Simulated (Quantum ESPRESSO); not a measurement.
# Na2S: valence-band photoemission, part 2 of 10

What would valence photoemission of Na2S look like, and what sets its shape?

Quantum ESPRESSO 7.5; DFT, PBE, plane waves, ultrasoft GBRV pseudopotentials, scalar-relativistic.

So far. Step 2 (The base run: self-consistent run): At this level the gap is 2.48 eV on the k-mesh of the self-consistent run, which can miss the band edges.

The database entry behind the starting cell differs from later determinations by our own check (about 0.15 % long), so it need not match the best structure at ambient conditions.

**3. The base run: levels for the DOS**

The levels for the density of states are solved on the fixed potential, without another SCF cycle.

File nscf.in:

```
&control
  calculation = 'nscf'
  prefix = 'pes'
  outdir = './tmp'
  pseudo_dir = './pp'
  verbosity = 'high'
/
&system
  ibrav = 0
  nat = 3
  ntyp = 2
  ecutwfc = 40.0
  ecutrho = 200.0
  occupations = 'smearing'
  nbnd = 22
  smearing = 'fd'
  degauss = 0.00147
/
&electrons
  conv_thr = 1.8e-08
  mixing_beta = 0.5
  electron_maxstep = 120
  diago_full_acc = .true.
/
ATOMIC_SPECIES
S 32.0600 s_pbe_v1.4.uspp.F.UPF
Na 22.9898 na_pbe_v1.5.uspp.F.UPF
CELL_PARAMETERS angstrom
 0.000000000 3.273500000 3.273500000
 3.273500000 0.000000000 3.273500000
 3.273500000 3.273500000 0.000000000
ATOMIC_POSITIONS crystal
S 0.000000000 0.000000000 0.000000000
Na 0.750000000 0.750000000 0.750000000
Na 0.250000000 0.250000000 0.250000000
K_POINTS automatic
10 10 10 0 0 0
```

Started as:

```bash
$ OMP_NUM_THREADS=1 mpirun -n 4 pw.x -nk 4 -in nscf.in > nscf.out
```

Log:

```text
[banner, memory and clock lines left out]
Program PWSCF v.7.5 starts

          URL

     Atomic positions and unit cell read from directory:
     ./tmp/pes.save/

     Message from routine setup:
     using ibrav=0 with symmetry is DISCOURAGED, use correct ibrav instead

     G-vector sticks info

     bravais-lattice index     =            0
     lattice parameter (alat)  =       8.7484  a.u.
     unit-cell volume          =     473.4386 (a.u.)^3
     number of atoms/cell      =            3
     number of atomic types    =            2
     number of electrons       =        24.00
     number of Kohn-Sham states=           22
     kinetic-energy cutoff     =      40.0000  Ry
     charge density cutoff     =     200.0000  Ry
     Exchange-correlation=  SLA  PW   PBX  PBC
                           (   1   4   3   4   0   0   0)

     celldm(1)=   8.748351  celldm(2)=   0.000000  celldm(3)=   0.000000
     celldm(4)=   0.000000  celldm(5)=   0.000000  celldm(6)=   0.000000

     crystal axes: (cart. coord. in units of alat)
               a(1) = (   0.000000   0.707107   0.707107 )
               a(2) = (   0.707107   0.000000   0.707107 )
               a(3) = (   0.707107   0.707107   0.000000 )

     reciprocal axes: (cart. coord. in units 2 pi/alat)
               b(1) = ( -0.707107  0.707107  0.707107 )
               b(2) = (  0.707107 -0.707107  0.707107 )
               b(3) = (  0.707107  0.707107 -0.707107 )

     PseudoPot. # 1 for S  read from file:
     ./pp/s_pbe_v1.4.uspp.F.UPF
     Pseudo is Ultrasoft + core correction, Zval =  6.0
     Generated by new atomic code, or converted to UPF format
     Using radial grid of  907 points,  6 beta functions with:
                l(1) =   0
                l(2) =   0
                l(3) =   1
                l(4) =   1
                l(5) =   2
                l(6) =   2
     Q(r) pseudized with  8 coefficients,  rinner =    1.300   1.300   1.300
                                                       1.300   1.300

     PseudoPot. # 2 for Na read from file:
     ./pp/na_pbe_v1.5.uspp.F.UPF
     Pseudo is Ultrasoft, Zval =  9.0
     Generated by new atomic code, or converted to UPF format
     Using radial grid of  819 points,  5 beta functions with:
                l(1) =   0
                l(2) =   0
                l(3) =   1
                l(4) =   1
                l(5) =   2
     Q(r) pseudized with  8 coefficients,  rinner =    1.250   1.250   1.250
                                                       1.250   1.250

     atomic species   valence    mass     pseudopotential
     S                 6.00    32.06000     S ( 1.00)
     Na                9.00    22.98980     Na( 1.00)

     48 Sym. Ops., with inversion, found

                                    s                        frac. trans.

      isym =  1     identity

 cryst.   s( 1) = (     1          0          0      )
                  (     0          1          0      )
                  (     0          0          1      )

 cart.    s( 1) = (  1.0000000 -0.0000000  0.0000000 )
                  ( -0.0000000  1.0000000  0.0000000 )
                  ( -0.0000000  0.0000000  1.0000000 )

      isym =  2     180 deg rotation - cart. axis [0,0,1]

 cryst.   s( 2) = (     0          1         -1      )
                  (     1          0         -1      )
                  (     0          0         -1      )

 cart.    s( 2) = ( -1.0000000  0.0000000  0.0000000 )
                  (  0.0000000 -1.0000000  0.0000000 )
                  (  0.0000000 -0.0000000  1.0000000 )

      isym =  3     180 deg rotation - cart. axis [0,1,0]

 cryst.   s( 3) = (     0         -1          1      )
                  (     0         -1          0      )
                  (     1         -1          0      )

 cart.    s( 3) = ( -1.0000000 -0.0000000 -0.0000000 )
                  (  0.0000000  1.0000000 -0.0000000 )
                  (  0.0000000  0.0000000 -1.0000000 )

      isym =  4     180 deg rotation - cart. axis [1,0,0]

 cryst.   s( 4) = (    -1          0          0      )
                  (    -1          0          1      )
                  (    -1          1          0      )

 cart.    s( 4) = (  1.0000000  0.0000000 -0.0000000 )
                  ( -0.0000000 -1.0000000 -0.0000000 )
                  ( -0.0000000 -0.0000000 -1.0000000 )

      isym =  5     180 deg rotation - cart. axis [1,1,0]

 cryst.   s( 5) = (    -1          0          1      )
[...]
cart.    s( 5) = ( -0.0000000  1.0000000 -0.0000000 )
[...]
isym =  6     180 deg rotation - cart. axis [1,-1,0]

 cryst.   s( 6) = (     0         -1          0      )
[...]
cart.    s( 6) = (  0.0000000 -1.0000000 -0.0000000 )
[...]
isym =  7      90 deg rotation - cart. axis [0,0,-1]

 cryst.   s( 7) = (     0          1          0      )
[...]
cart.    s( 7) = (  0.0000000  1.0000000  0.0000000 )
[...]
isym =  8      90 deg rotation - cart. axis [0,0,1]

 cryst.   s( 8) = (     1          0         -1      )
[...]
cart.    s( 8) = ( -0.0000000 -1.0000000  0.0000000 )
[...]
isym =  9     180 deg rotation - cart. axis [1,0,1]

 cryst.   s( 9) = (    -1          1          0      )
[...]
cart.    s( 9) = (  0.0000000  0.0000000  1.0000000 )
[...]
isym = 10     180 deg rotation - cart. axis [-1,0,1]

 cryst.   s(10) = (     0          0         -1      )
[...]
cart.    s(10) = ( -0.0000000  0.0000000 -1.0000000 )
[...]
isym = 11      90 deg rotation - cart. axis [0,1,0]

 cryst.   s(11) = (     0          0          1      )
[...]
cart.    s(11) = ( -0.0000000 -0.0000000  1.0000000 )
[...]
isym = 12      90 deg rotation - cart. axis [0,-1,0]

 cryst.   s(12) = (     1         -1          0      )
[...]
cart.    s(12) = (  0.0000000 -0.0000000 -1.0000000 )
[...]
isym = 13     180 deg rotation - cart. axis [0,1,1]

 cryst.   s(13) = (     1          0          0      )
[...]
cart.    s(13) = ( -1.0000000  0.0000000 -0.0000000 )
[...]
isym = 14     180 deg rotation - cart. axis [0,1,-1]

 cryst.   s(14) = (    -1          0          0      )
[...]
cart.    s(14) = ( -1.0000000 -0.0000000  0.0000000 )
[...]
isym = 15      90 deg rotation - cart. axis [-1,0,0]

 cryst.   s(15) = (     0         -1          1      )
[...]
1.0000   1.0000   1.0000   1.0000   0.0000   0.0000   0.0000   0.0000
     0.0000   0.0000   0.0000   0.0000   0.0000   0.0000

          k = 0.0707 0.0707-0.0707 (  2028 PWs)   bands (ev):

   -48.4455 -48.4345 -20.3943 -20.3939 -20.3939 -20.3441 -20.3435 -20.3435
    -8.2479   1.6122   1.8528   1.8528   4.6661   9.4384   9.6579   9.6579
    10.9104  10.9104  12.7702  13.6496  13.6496  15.6128

     occupation numbers
     1.0000   1.0000   1.0000   1.0000   1.0000   1.0000   1.0000   1.0000
     1.0000   1.0000   1.0000   1.0000   0.0000   0.0000   0.0000   0.0000
     0.0000   0.0000   0.0000   0.0000   0.0000   0.0000

          k = 0.1414 0.1414-0.1414 (  2012 PWs)   bands (ev):

   -48.4446 -48.4353 -20.3918 -20.3904 -20.3904 -20.3496 -20.3475 -20.3475
    -8.1893   1.1139   1.8186   1.8186   5.3429   9.0941   9.6425   9.6425
    10.7839  10.7839  12.3023  14.8071  14.8071  16.5368

     occupation numbers
     1.0000   1.0000   1.0000   1.0000   1.0000   1.0000   1.0000   1.0000
     1.0000   1.0000   1.0000   1.0000   0.0000   0.0000   0.0000   0.0000
     0.0000   0.0000   0.0000   0.0000   0.0000   0.0000

          k = 0.2121 0.2121-0.2121 (  2012 PWs)   bands (ev):

   -48.4433 -48.4365 -20.3878 -20.3848 -20.3848 -20.3574 -20.3536 -20.3536
    -8.1150   0.6510   1.7779   1.7779   6.0152   8.7189   9.3494   9.3494
    11.3243  11.3243  12.1661  15.8098  15.8098  16.4724

     occupation numbers
     1.0000   1.0000   1.0000   1.0000   1.0000   1.0000   1.0000   1.0000
     1.0000   1.0000   1.0000   1.0000   0.0000   0.0000   0.0000   0.0000
     0.0000   0.0000   0.0000   0.0000   0.0000   0.0000

          k = 0.2828 0.2828-0.2828 (  2033 PWs)   bands (ev):

[...]
12.2536  12.2536  12.5302  14.8666  14.8666  15.0453

     occupation numbers
[...]
0.0000   0.0000   0.0000   0.0000   0.0000   0.0000

          k =-0.3536-0.3536 0.3536 (  2036 PWs)   bands (ev):

[...]
13.0375  13.2193  13.2193  13.7351  13.7351  14.1788

     occupation numbers
[...]
0.0000   0.0000   0.0000   0.0000   0.0000   0.0000

          k = 0.1414-0.0000 0.0000 (  2025 PWs)   bands (ev):

[...]
10.3486  11.3270  13.3079  13.3079  13.5881  15.7140

     occupation numbers
[...]
0.0000   0.0000   0.0000   0.0000   0.0000   0.0000

          k = 0.2121 0.0707-0.0707 (  2015 PWs)   bands (ev):

[...]
10.1760  11.3409  12.9104  14.0035  14.6510  16.4383

     occupation numbers
[...]
0.0000   0.0000   0.0000   0.0000   0.0000   0.0000

          k = 0.2828 0.1414-0.1414 (  2013 PWs)   bands (ev):

[...]
occupation numbers
[...]
k = 0.3536 0.2121-0.2121 (  2018 PWs)   bands (ev):

[...]
occupation numbers
[...]
k =-0.2828-0.4243 0.4243 (  2019 PWs)   bands (ev):

[...]
occupation numbers
[...]
k =-0.2121-0.3536 0.3536 (  2018 PWs)   bands (ev):

[...]
occupation numbers
[...]
k =-0.1414-0.2828 0.2828 (  2026 PWs)   bands (ev):

[...]
occupation numbers
[...]
k =-0.0707-0.2121 0.2121 (  2018 PWs)   bands (ev):

[...]
occupation numbers
[...]
k = 0.0000-0.1414 0.1414 (  2019 PWs)   bands (ev):

[...]
occupation numbers
[...]
k = 0.2828-0.0000 0.0000 (  2009 PWs)   bands (ev):

[...]
occupation numbers
[...]
k = 0.3536 0.0707-0.0707 (  2018 PWs)   bands (ev):

[...]
k = 0.4243 0.1414-0.1414 (  2020 PWs)   bands (ev):

[...]
k =-0.2121-0.4950 0.4950 (  2029 PWs)   bands (ev):

[...]
k =-0.1414-0.4243 0.4243 (  2013 PWs)   bands (ev):

[...]
k =-0.0707-0.3536 0.3536 (  2018 PWs)   bands (ev):

[...]
k = 0.0000-0.2828 0.2828 (  2013 PWs)   bands (ev):

[...]
k = 0.4243 0.0000-0.0000 (  2028 PWs)   bands (ev):

[...]
k = 0.4950 0.0707-0.0707 (  2028 PWs)   bands (ev):

[...]
k =-0.1414-0.5657 0.5657 (  2022 PWs)   bands (ev):

[...]
k =-0.0707-0.4950 0.4950 (  2026 PWs)   bands (ev):

[...]
k =-0.0000-0.4243 0.4243 (  2023 PWs)   bands (ev):

[...]
k = 0.5657-0.0000 0.0000 (  2024 PWs)   bands (ev):

[...]
k =-0.0707-0.6364 0.6364 (  2034 PWs)   bands (ev):

[...]
k = 0.0000-0.5657 0.5657 (  2043 PWs)   bands (ev):

[...]
k =-0.7071 0.0000 0.0000 (  2044 PWs)   bands (ev):

[...]
k = 0.2828 0.1414 0.0000 (  2012 PWs)   bands (ev):

[...]
k = 0.3536 0.2121-0.0707 (  2019 PWs)   bands (ev):

[...]
k =-0.2828-0.4243 0.5657 (  2028 PWs)   bands (ev):

[...]
k =-0.2121-0.3536 0.4950 (  2018 PWs)   bands (ev):

[...]
k = 0.4243 0.1414-0.0000 (  2024 PWs)   bands (ev):

[...]
k =-0.2121-0.4950 0.6364 (  2025 PWs)   bands (ev):

[...]
k =-0.1414-0.4243 0.5657 (  2022 PWs)   bands (ev):

[...]
k =-0.0707-0.3536 0.4950 (  2022 PWs)   bands (ev):

[...]
k = 0.0000-0.2828 0.4243 (  2013 PWs)   bands (ev):

[...]
occupation numbers
[...]
k =-0.1414-0.5657 0.7071 (  2029 PWs)   bands (ev):

[...]
occupation numbers
[...]
k =-0.0707-0.4950 0.6364 (  2023 PWs)   bands (ev):

[...]
occupation numbers
[...]
k = 0.0000-0.4243 0.5657 (  2024 PWs)   bands (ev):

[...]
occupation numbers
[...]
k =-0.7071 0.1414 0.0000 (  2028 PWs)   bands (ev):

[...]
11.7564  13.4963  13.7012  14.0012  14.8690  16.1190

     occupation numbers
[...]
0.0000   0.0000   0.0000   0.0000   0.0000   0.0000

          k =-0.1414-0.4243 0.7071 (  2036 PWs)   bands (ev):

[...]
11.7026  12.3210  14.4717  14.4763  15.6422  16.0530

     occupation numbers
[...]
0.0000   0.0000   0.0000   0.0000   0.0000   0.0000

          k =-0.0707-0.3536 0.6364 (  2028 PWs)   bands (ev):

   -48.4399 -48.4399 -20.4137 -20.4088 -20.3707 -20.3707 -20.3340 -20.3333
    -7.9604   0.7419   0.9226   1.3829   6.7683   8.4871   9.1156   9.6602
    11.8324  12.4298  13.8747  14.6931  16.0442  16.4776

     occupation numbers
     1.0000   1.0000   1.0000   1.0000   1.0000   1.0000   1.0000   1.0000
     1.0000   1.0000   1.0000   1.0000   0.0000   0.0000   0.0000   0.0000
     0.0000   0.0000   0.0000   0.0000   0.0000   0.0000

          k =-0.7071 0.2828 0.0000 (  2024 PWs)   bands (ev):

   -48.4405 -48.4393 -20.4167 -20.4101 -20.3816 -20.3597 -20.3329 -20.3308
    -7.9530   0.7046   1.0103   1.2987   6.5439   8.6967   9.3541   9.4402
    12.1479  12.7593  13.7745  14.0037  16.2627  16.8496

     occupation numbers
     1.0000   1.0000   1.0000   1.0000   1.0000   1.0000   1.0000   1.0000
     1.0000   1.0000   1.0000   1.0000   0.0000   0.0000   0.0000   0.0000
     0.0000   0.0000   0.0000   0.0000   0.0000   0.0000

     the Fermi energy is     2.9515 ev
     (compare with:     3.1917 eV, computed in scf)

     XML data file, pseudopotentials, collected wavefunctions

                                        0.00s GPU  (     452 calls)
```

Wall time 7.5 s (4 MPI ranks of Arm Neoverse V2, shared host); 30 s of CPU time.

This step gave:

```yaml
fermi_energy: 2.952 eV
```

(Continued in part 3 of 10.)

[Logs are printed without paths, hosts, clocks, repeated set-up lines and the standing remarks that a program may print on its own settings, such as how far it seeks lower states.]

[Hosts, paths, dates, database ids (printed as entryN), source tags and the programs' standing remarks are cut or masked in the printed files.]

[Maps of the electrostatic potential energy from the unnamed code leave out the sawtooth potential of an applied field or a dipole correction, so their vacuum need not be flat; work functions include it.]

[Peak lists hold at most the 14 tallest peaks of each spectrum; further lines can be left out.]
